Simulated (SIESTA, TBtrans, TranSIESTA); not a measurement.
# Green-function transport: Sn chain with one Pt atom in line (relaxed at zero bias, lead layers held), part 3 of 6

How does Sn chain with one Pt atom in line (relaxed at zero bias, lead layers held) carry current as the voltage rises? The current runs along the third cell vector; the first and last atoms are layers of the leads.

SIESTA 5.4.2, TranSIESTA 5.4.2 and TBtrans 5.4.2; PBE, numerical atomic orbitals (DZP), PseudoDojo norm-conserving files converted to PSML; Green functions with half-infinite leads (the session's first sound run).

So far, transmission at the Fermi level: step 5 (transmission at zero bias, case first run) 2.15. Also open channels of the lead: step 5 3.00.

### Step 6. The open system under bias, case first run, bias 0.3 V

This step: PBE, numerical atomic orbitals (DZP), PseudoDojo norm-conserving files converted to PSML; open system by non-equilibrium Green functions (TranSIESTA 5.4.2).

The lower lead's level is set to +0.15 eV and the upper one's to -0.15 eV. The run starts from the density of the voltage before, since a large jump in bias often fails to converge.

The input, DEV.fdf:

```
SystemLabel DEV
NumberOfAtoms 11
NumberOfSpecies 2
%block ChemicalSpeciesLabel
  1 50 Sn
  2 78 Pt
%endblock ChemicalSpeciesLabel
LatticeConstant 1.0 Ang
%block LatticeVectors
  9.000000 0.000000 0.000000
  0.000000 9.000000 0.000000
  0.000000 0.000000 29.842400
%endblock LatticeVectors
AtomicCoordinatesFormat Ang
%block AtomicCoordinatesAndAtomicSpecies
  4.500000 4.500000 1.375000 1
  4.500000 4.500000 4.125000 1
  4.500000 4.500000 6.875000 1
  4.500000 4.500000 9.658885 1
  4.500000 4.500000 12.412660 1
  4.500000 4.500000 14.921199 2
  4.500000 4.500000 17.429739 1
  4.500000 4.500000 20.183516 1
  4.500000 4.500000 22.967400 1
  4.500000 4.500000 25.717400 1
  4.500000 4.500000 28.467400 1
%endblock AtomicCoordinatesAndAtomicSpecies
XC.Functional GGA
XC.Authors PBE
PAO.BasisSize DZP
PAO.EnergyShift 0.01 Ry
PAO.SplitNorm 0.15
Mesh.Cutoff 300 Ry
ElectronicTemperature 300 K
Spin non-polarized
MaxSCFIterations 120
SCF.MustConverge true
SCF.DM.Tolerance 0.002
SCF.H.Tolerance 0.03 eV
TS.SCF.DM.Tolerance 0.0001
TS.SCF.H.Tolerance 3.675e-04 Ry
SCF.Mixer.Method Pulay
SCF.Mixer.Weight 0.1
SCF.Mixer.History 4
WriteMullikenPop 1
%block kgrid.MonkhorstPack
  1 0 0 0.0
  0 1 0 0.0
  0 0 6 0.0
%endblock kgrid.MonkhorstPack
%block TS.Elecs
  Left
  Right
%endblock TS.Elecs
%block TS.Elec.Left
  HS ELEC.TSHS
  DM-init bulk
  chemical-potential Left
  semi-inf-direction -A3
  electrode-position 1
  bulk true
  Eta 0.0001 eV
  Out-of-core true
  tbt.Out-of-core false
%endblock TS.Elec.Left
%block TS.Elec.Right
  HS ELEC.TSHS
  DM-init bulk
  chemical-potential Right
  semi-inf-direction +A3
  electrode-position end -1
  bulk true
  Eta 0.0001 eV
  Out-of-core true
  tbt.Out-of-core false
%endblock TS.Elec.Right
%block TS.ChemPots
  Left
  Right
%endblock TS.ChemPots
%block TS.ChemPot.Left
  mu V/2
  contour.eq
    begin
      C-Left
      T-Left
    end
%endblock TS.ChemPot.Left
%block TS.Contour.C-Left
  part circle
  from -120.0 eV + V/2 to -10 kT + V/2
  points 40
  method g-legendre
%endblock TS.Contour.C-Left
%block TS.Contour.T-Left
  part tail
  from prev to inf
  points 10
  method g-fermi
%endblock TS.Contour.T-Left
%block TS.ChemPot.Right
  mu -V/2
  contour.eq
    begin
      C-Right
      T-Right
    end
%endblock TS.ChemPot.Right
%block TS.Contour.C-Right
  part circle
  from -120.0 eV - V/2 to -10 kT - V/2
  points 40
  method g-legendre
%endblock TS.Contour.C-Right
%block TS.Contour.T-Right
  part tail
  from prev to inf
  points 10
  method g-fermi
%endblock TS.Contour.T-Right
TS.Elecs.Neglect.Principal true
TS.Contours.Eq.Pole 2.5 eV
%block TS.Contours.nEq
  neq
%endblock TS.Contours.nEq
%block TS.Contour.nEq.neq
  part line
  from -|V|/2 - 5 kT to |V|/2 + 5 kT
  delta 0.02 eV
  method mid-rule
%endblock TS.Contour.nEq.neq
SaveElectrostaticPotential true
DM.UseSaveDM true
SolutionMethod transiesta
TS.Voltage 0.3 eV
TS.SCF.dQ.Converge false
TS.Contours.nEq.Eta 0.005 eV
```

The run is started by

```
$ OMP_NUM_THREADS=1 mpirun -n 4 siesta DEV.fdf > main.scf0.3.out
```

Log:

```text
[set-up: chosen lines alone; mixer, timer, moment and ruler lines and repeats of a warning are left out throughout]
                           *  WELCOME TO SIESTA  *
reinit: Reading from file DEV.fdf
reinit: System Label: DEV
Semicore shell(s) with 10 electrons included in the valence for Sn
Semicore shell(s) with  8 electrons included in the valence for Pt
# WARNING: This information might be incomplete!
siesta: System type = chain
initatomlists: Number of atoms, orbitals, and projectors:     11   199   212
redata: Spin configuration                          = none
redata: Mesh Cutoff                                 =   300.0000 Ry
redata: Max. number of SCF Iter                     =      120
Total number of electrons:   158.000000
siesta: k-grid: Number of k-points = 4
ts: Voltage                                         =    0.3000 Volts
ts: Electronic temperature                          =  300.000000 K
ts: Solution method                                 =    BTD
ts:           >> Electrodes <<
ts: >> Left
ts:   Semi-infinite direction for electrode         = negative wrt. E3
ts:   Chemical shift                                =    0.150000 eV
ts:   Electronic temperature                        =  300.000000 K
ts:   Bulk H, S in electrode region                 =    T
ts: >> Right
ts:   Semi-infinite direction for electrode         = positive wrt. E3
ts:   Chemical shift                                =   -0.150000 eV
ts:   Electronic temperature                        =  300.000000 K
ts:   Bulk H, S in electrode region                 =    T
ts:            >> Residual contour <<
ts:    Number of poles                              =   16
ts:    Number of poles                              =   16
ts:          >> Equilibrium contour <<
ts:         >> non-Equilibrium contour <<
 Left principal cell is perfect!
 Right principal cell is perfect!
Attempting to read DM, EDM from TSDE file... Succeeded...
                     *  WELCOME TO TRANSIESTA  *
InitMesh: MESH = 96 x 96 x 320 = 2949120
InitMesh: Mesh cutoff (required, used) =   300.000   314.456 Ry
[...]
transiesta: Charge distribution, target =    158.00000
Total charge                  [Q]  :    157.98973
Device                        [D]  :     72.93002
Left                          [E1] :    40.95418
Left                 / device [C1] :     1.05276
Right                         [E2] :    40.95418
Right                / device [C2] :     1.05276
Other                         [O]  :      1.04582
Excess charge                [dQ]  : -1.02692E-02
ts-q:         D        E1        C1        E2        C2         dQ
ts-q:    72.878    40.954     1.071    40.954     0.999 -0.975E-01
[...]
iscf     Eharris(eV)        E_KS(eV)     FreeEng(eV)     dDmax    Ef(eV) dHmax(eV)
ts-scf:    1   -28989.876430   -28990.996562   -28990.996562  0.089281 -4.133352  1.974202
ts-q:    73.131    40.954     0.960    40.954     1.161  0.205E+00
ts-scf:    2   -28989.836802   -28991.733386   -28991.733386  0.187130 -4.133352  4.857252
ts-q:    72.933    40.954     1.038    40.954     1.067 -0.801E-02
ts-scf:    3   -28990.711969   -28991.842228   -28991.842228  0.114762 -4.133352  0.153904
ts-q:    72.946    40.954     1.037    40.954     1.064  0.130E-02
ts-scf:    4   -28991.858127   -28991.850853   -28991.850853  0.002257 -4.133352  0.125786
ts-q:    72.913    40.954     1.029    40.954     1.058 -0.460E-01
ts-scf:    5   -28991.186416   -28991.522464   -28991.522464  0.010349 -4.133352  0.186122
ts-q:    72.937    40.954     1.034    40.954     1.064 -0.106E-01
ts-scf:    6   -28992.028776   -28991.775333   -28991.775333  0.006430 -4.133352  0.047743
ts-q:    72.937    40.954     1.032    40.954     1.065 -0.114E-01
ts-scf:    7   -28991.745708   -28991.760409   -28991.760409  0.002697 -4.133352  0.038952
ts-q:    72.938    40.954     1.032    40.954     1.065 -0.109E-01
ts-scf:    8   -28991.763871   -28991.762297   -28991.762297  0.000964 -4.133352  0.021386
ts-q:    72.936    40.954     1.032    40.954     1.066 -0.128E-01
ts-scf:    9   -28991.749665   -28991.755987   -28991.755987  0.000657 -4.133352  0.009563
ts-q:    72.937    40.954     1.031    40.954     1.066 -0.119E-01
ts-scf:   10   -28991.758499   -28991.757221   -28991.757221  0.000595 -4.133352  0.007567
ts-q:    72.936    40.954     1.031    40.954     1.066 -0.122E-01
ts-scf:   11   -28991.753142   -28991.755190   -28991.755190  0.000170 -4.133352  0.006209
ts-q:    72.937    40.954     1.031    40.954     1.066 -0.117E-01
ts-scf:   12   -28991.761709   -28991.758441   -28991.758441  0.000280 -4.133352  0.005077
ts-q:    72.937    40.954     1.031    40.954     1.066 -0.120E-01
ts-scf:   13   -28991.751801   -28991.755146   -28991.755146  0.000403 -4.133352  0.002644
ts-q:    72.936    40.954     1.031    40.954     1.066 -0.122E-01
ts-scf:   14   -28991.754399   -28991.754764   -28991.754764  0.000063 -4.133352  0.002951
SCF Convergence by DM+H criterion
max |DM_out - DM_in|         :     0.0000632849
max |H_out - H_in|      (eV) :     0.0029511013
     Q(TS) - Q(dev)          :    -0.0121762904
SCF cycle converged after 14 iterations
[...]
siesta: E_KS(eV) =           -24968.1361
[...]
Max    0.279466    constrained
[...]
Max    0.166370    constrained
[...]
transiesta: Charge distribution, target =    158.00000
Total charge                  [Q]  :    157.98782
Device                        [D]  :     72.93640
Left                          [E1] :    40.95418
Left                 / device [C1] :     1.03120
Right                         [E2] :    40.95418
Right                / device [C2] :     1.06605
Other                         [O]  :      1.04582
Excess charge                [dQ]  : -1.21763E-02
[...]
siesta: Final energy (eV):
siesta:  Band Struct. =   -3422.122237
siesta:       Kinetic =   13809.137320
siesta:       Hartree =   16431.781214
siesta:         Edftu =       0.000000
siesta:       Eso     =       0.000000
siesta:    Ext. field =       0.000000
siesta:         Exch. =   -6260.019827
siesta:         Corr. =    -372.277749
siesta:     Bulk bias =       0.000000
siesta:   Exch.-corr. =   -6632.297576
siesta:  Ion-electron =  -46227.787640
siesta:       Ion-ion =   -2348.969402
siesta:       Ekinion =       0.000000
siesta: D3 dispersion =       0.000000
siesta:         Total =  -24968.136084
ts:         E-dN  =      -0.206420
ts:     Band Stru =   -1731.529971
ts:       Kinetic =    6141.771697
ts:      Ion-elec =  -42584.040696
ts:         Total =  -28991.754764
siesta:         Fermi =      -4.133352
siesta: Atomic forces (eV/Ang):
siesta:      1   -0.000000   -0.000000   -0.138658
siesta:      2   -0.000000    0.000000    0.080301
siesta:      3    0.000000    0.000000    0.138143
siesta:      4   -0.000000    0.000000    0.155430
siesta:      5   -0.000000   -0.000000   -0.110243
siesta:      6    0.000000    0.000000    0.124156
siesta:      7   -0.000000    0.000000   -0.166370
siesta:      8   -0.000000   -0.000000   -0.150514
siesta:      9    0.000000   -0.000000    0.279466
siesta:     10   -0.000000    0.000000   -0.095103
siesta:     11   -0.000000   -0.000000   -0.159018
siesta: ----------------------------------------
siesta:    Tot    0.000000    0.000000   -0.042411
[...]
WARNING: BASIS_ENTHALPY and BASIS_HARRIS_ENTHALPY files are deprecated. They will be removed in future releases.
[...]
Mulliken Atomic Populations:
Atom #   charge [q] valence [e]  Species
     1    -0.000000   14.000000  Sn
     2    -0.000458   14.000458  Sn
     3     0.007767   13.992233  Sn
     4    -0.023480   14.023480  Sn
     5     0.159010   13.840990  Sn
     6    -0.278938   18.278938  Pt
     7     0.171995   13.828005  Sn
     8    -0.013604   14.013604  Sn
     9    -0.009749   14.009749  Sn
    10    -0.000367   14.000367  Sn
    11     0.000000   14.000000  Sn
--------------------
 Total     0.012176
[...]
dhscf: Vacuum level (max, mean) =    0.289655    0.038405 eV
[...]
Job completed
Job completed
```

Wall time 15 s (4 MPI ranks of Arm Neoverse V2, shared host); peak memory 1 GiB.

This step gave:

```yaml
excess_charge_of_the_open_region: -0.0122 e
```

Electrostatic, mean over the points within 1.5 Å of the atoms' projections. The potential energy less that at 0 V, bias 0.3 V by z:

z (Å), potential energy less that at 0 V, bias 0.3 V (eV) and a bar from the least value:
```
        0      0.150 ##############################
        1      0.144 #############################
        2      0.138 #############################
        3      0.133 ############################
        4      0.128 ############################
        5      0.125 ############################
        6      0.130 ############################
        7      0.148 ##############################
        8      0.123 ###########################
        9      0.070 ######################
       10      0.054 ####################
       11      0.083 #######################
       12      0.085 #######################
       13      0.040 ###################
       14      0.006 ################
       15     -0.022 #############
       16     -0.027 ############
       17     -0.062 #########
       18     -0.100 #####
       19     -0.090 ######
       20     -0.074 #######
       21     -0.094 #####
       22     -0.141 #
       23     -0.148 
       24     -0.133 ##
       25     -0.130 ##
       26     -0.132 ##
       27     -0.136 #
       28     -0.141 #
       29     -0.146
```

The open region is not held to a fixed charge; it ends 0.012 electron under neutrality, which is small. Over a third of the bias falls in the electrode layers or within 2 Å of them; a longer scattering region was not tried.

### Step 7. Transmission and current under bias, case first run, bias 0.3 V

This step: PBE, numerical atomic orbitals (DZP), PseudoDojo norm-conserving files converted to PSML; open system by non-equilibrium Green functions (TBtrans 5.4.2).

The transmission is formed anew from the Hamiltonian under bias, and the current is its integral weighted by the difference of the leads' Fermi functions.

The input, TBT.fdf:

```
TS.Voltage 0.3 eV
%block TBT.k
  1 0 0 0.0
  0 1 0 0.0
  0 0 1 0.0
%endblock TBT.k
%block TBT.Contour.line
  from -2.0125 eV to 2.0125 eV
  delta 0.025 eV
  method mid-rule
%endblock TBT.Contour.line
TBT.T.Bulk true
TBT.DOS.Gf true
TBT.T.Eig 3
TBT.Elecs.Eta 0.0001 eV
TBT.DOS.A true
TBT.Current.Orb true
%include DEV.fdf
```

The run is started by

```
$ OMP_NUM_THREADS=1 mpirun -n 4 tbtrans TBT.fdf > main.tbt0.3.out
```

Log:

```text
[set-up: chosen lines alone; mixer, timer, moment and ruler lines and repeats of a warning are left out throughout]
                           *  WELCOME TO TBtrans  *
reinit: Reading from file TBT.fdf
reinit: System Label: DEV
tbt: Number of transport k-points = 1
tbt: Electronic temperature (reference)             =  300.0000 K
tbt: Voltage                                        =    0.3000 Volts
tbt:           >> Electrodes <<
tbt: >> Left
tbt:   Chemical shift                               =    0.150000 eV
tbt:   Electronic temperature                       =  300.000000 K
tbt:   Electrode self-energy imaginary Eta          =  0.1000E-03 eV
tbt: >> Right
tbt:   Chemical shift                               =   -0.150000 eV
tbt:   Electronic temperature                       =  300.000000 K
tbt:   Electrode self-energy imaginary Eta          =  0.1000E-03 eV
ts:              >> TBtrans contour <<
 Left principal cell is perfect!
 Right principal cell is perfect!
Region (5): [A]-device
  [ 4 -- 8 ]
  [ 1 -- 3 ]
  [ 4 -- 5 ]
  [ 9 -- 11 ]
  [ 7 -- 8 ]
Region (3): [TRI] device region
tbt: [memory] sum of electrode and sparse: 859.832 kB
tbt: Estimated file size of DEV.TBT.nc: 4.458 MB
[...]
Currents (ensure entire Fermi function window):
Left -> Right, V [V] / I [A]: 0.300000     V / 0.248244E-04 A
Left -> Right, V [V] / P [W]: 0.300000     V / -.368176E-05 W
```

Wall time 1.4 s (4 MPI ranks); peak memory 0.19 GiB.

This step gave:

```yaml
transmission_at_the_fermi_level: 2.151
current: 4.96e-5 A, both spins
```

One spin; bias 0.3 V. Table of transmission by energy, zero at the mean Fermi level:

| energy (eV) | transmission |
| --- | --- |
| -2.000 | 0.988 |
| -1.900 | 0.987 |
| -1.800 | 0.987 |
| -1.700 | 0.988 |
| -1.600 | 0.990 |
| -1.500 | 0.993 |
| -1.400 | 0.997 |
| -1.300 | 0.999 |
| -1.200 | 0.999 |
| -1.100 | 0.985 |
| -1.000 | 0.931 |
| -0.900 | 0.744 |
| -0.800 | 0.282 |
| -0.700 | 0.00193 |
| -0.600 | 0.629 |
| -0.500 | 1.20 |
| -0.400 | 1.59 |
| -0.300 | 1.85 |
| -0.200 | 2.01 |
| -0.100 | 2.10 |
| 0.000 | 2.15 |
| 0.100 | 2.17 |
| 0.200 | 2.17 |
| 0.300 | 2.16 |
| 0.400 | 2.14 |
| 0.500 | 2.12 |
| 0.600 | 2.10 |
| 0.700 | 2.09 |
| 0.800 | 2.08 |
| 0.900 | 2.07 |
| 1.000 | 2.07 |
| 1.100 | 2.07 |
| 1.200 | 2.08 |
| 1.300 | 2.10 |
| 1.400 | 2.11 |
| 1.500 | 2.13 |
| 1.600 | 2.15 |
| 1.700 | 2.17 |
| 1.800 | 2.19 |
| 1.900 | 2.20 |
| 2.000 | 2.21 |

The current is 49.6 μA for both spins, so I/V is 2.14 G0. TBtrans prints one spin, half of that. By hand: Landauer's sum over the window from -0.15 to 0.15 eV: T at five even points is 2.06, 2.12, 2.15, 2.17, 2.17, Simpson's rule gives a mean of 2.14, and I ≈ 77.48 µS × 2.14 × 0.3 V = 49.7 μA, with sharp Fermi edges.

### Step 8. The open system under bias, case first run, bias 0.6 V

This step: PBE, numerical atomic orbitals (DZP), PseudoDojo norm-conserving files converted to PSML; open system by non-equilibrium Green functions (TranSIESTA 5.4.2).

The bias moves on to 0.6 V from the last converged density.

DEV.fdf, as its differences from that of step 6:

```diff
@@ -134,3 +134,3 @@
 SolutionMethod transiesta
-TS.Voltage 0.3 eV
+TS.Voltage 0.6 eV
 TS.SCF.dQ.Converge false
```

The run is started by

```
$ OMP_NUM_THREADS=1 mpirun -n 4 siesta DEV.fdf > main.scf0.6.out
```

Log:

```text
[...]
initatomlists: Number of atoms, orbitals, and projectors:     11   199   212
siesta: k-grid: Number of k-points = 4
ts: Voltage                                         =    0.6000 Volts
Attempting to read DM, EDM from TSDE file... Succeeded...
InitMesh: MESH = 96 x 96 x 320 = 2949120
[...]
iscf     Eharris(eV)        E_KS(eV)     FreeEng(eV)     dDmax    Ef(eV) dHmax(eV)
[...]
ts-scf:   14   -28991.580420   -28991.577815   -28991.577815  0.000286 -4.133352  0.007091
ts-q:    72.957    40.954     0.998    40.954     1.071 -0.196E-01
[...]
ts-q:    72.957    40.954     0.998    40.954     1.071 -0.199E-01
ts-scf:   17   -28991.579403   -28991.580371   -28991.580371  0.000068 -4.133352  0.001350
[...]
SCF Convergence by DM+H criterion
max |DM_out - DM_in|         :     0.0000681374
max |H_out - H_in|      (eV) :     0.0013495843
     Q(TS) - Q(dev)          :    -0.0198920874
SCF cycle converged after 17 iterations
Total charge                  [Q]  :    157.98011
Excess charge                [dQ]  : -1.98921E-02
siesta:         Total =  -24967.961691
siesta:         Fermi =      -4.133352
dhscf: Vacuum level (max, mean) =    0.309741    0.025254 eV
Job completed
```

Run time: 17 s. Hardware: 4 MPI ranks; peak memory 1.1 GiB.

Electrostatic, mean over the points within 1.5 Å of the atoms' projections. The potential energy less that at 0 V, bias 0.6 V by z:

z (Å), potential energy less that at 0 V, bias 0.6 V (eV) and a bar from the least value:
```
        0      0.300 ##############################
        1      0.288 #############################
        2      0.275 #############################
        3      0.262 ############################
        4      0.251 ############################
        5      0.245 ###########################
        6      0.254 ############################
        7      0.295 ##############################
        8      0.231 ###########################
        9      0.108 ####################
       10      0.082 ###################
       11      0.158 #######################
       12      0.172 ########################
       13      0.069 ##################
       14     -0.016 ##############
       15     -0.134 ########
       16     -0.080 ###########
       17     -0.140 ########
       18     -0.206 #####
       19     -0.187 ######
       20     -0.161 #######
       21     -0.203 #####
       22     -0.290 
       23     -0.300 
       24     -0.269 ##
       25     -0.262 ##
       26     -0.265 ##
       27     -0.272 #
       28     -0.281 #
       29     -0.292
```

The open region is not held to a fixed charge; it ends 0.020 electron under neutrality, which is small. Over a third of the bias falls in the electrode layers or within 2 Å of them; a longer scattering region was not tried.

[end of part 3 of 6]

[Logs are printed without paths, hosts, clocks, repeated set-up lines and the standing remarks that a program may print on its own settings, such as how far it seeks lower states.]

[Hosts, paths, dates, database ids (printed as entryN), source tags and the programs' standing remarks are cut or masked in the printed files.]

[The hand estimate by Mott's formula is printed only where it lies within 25 % of the full integral.]
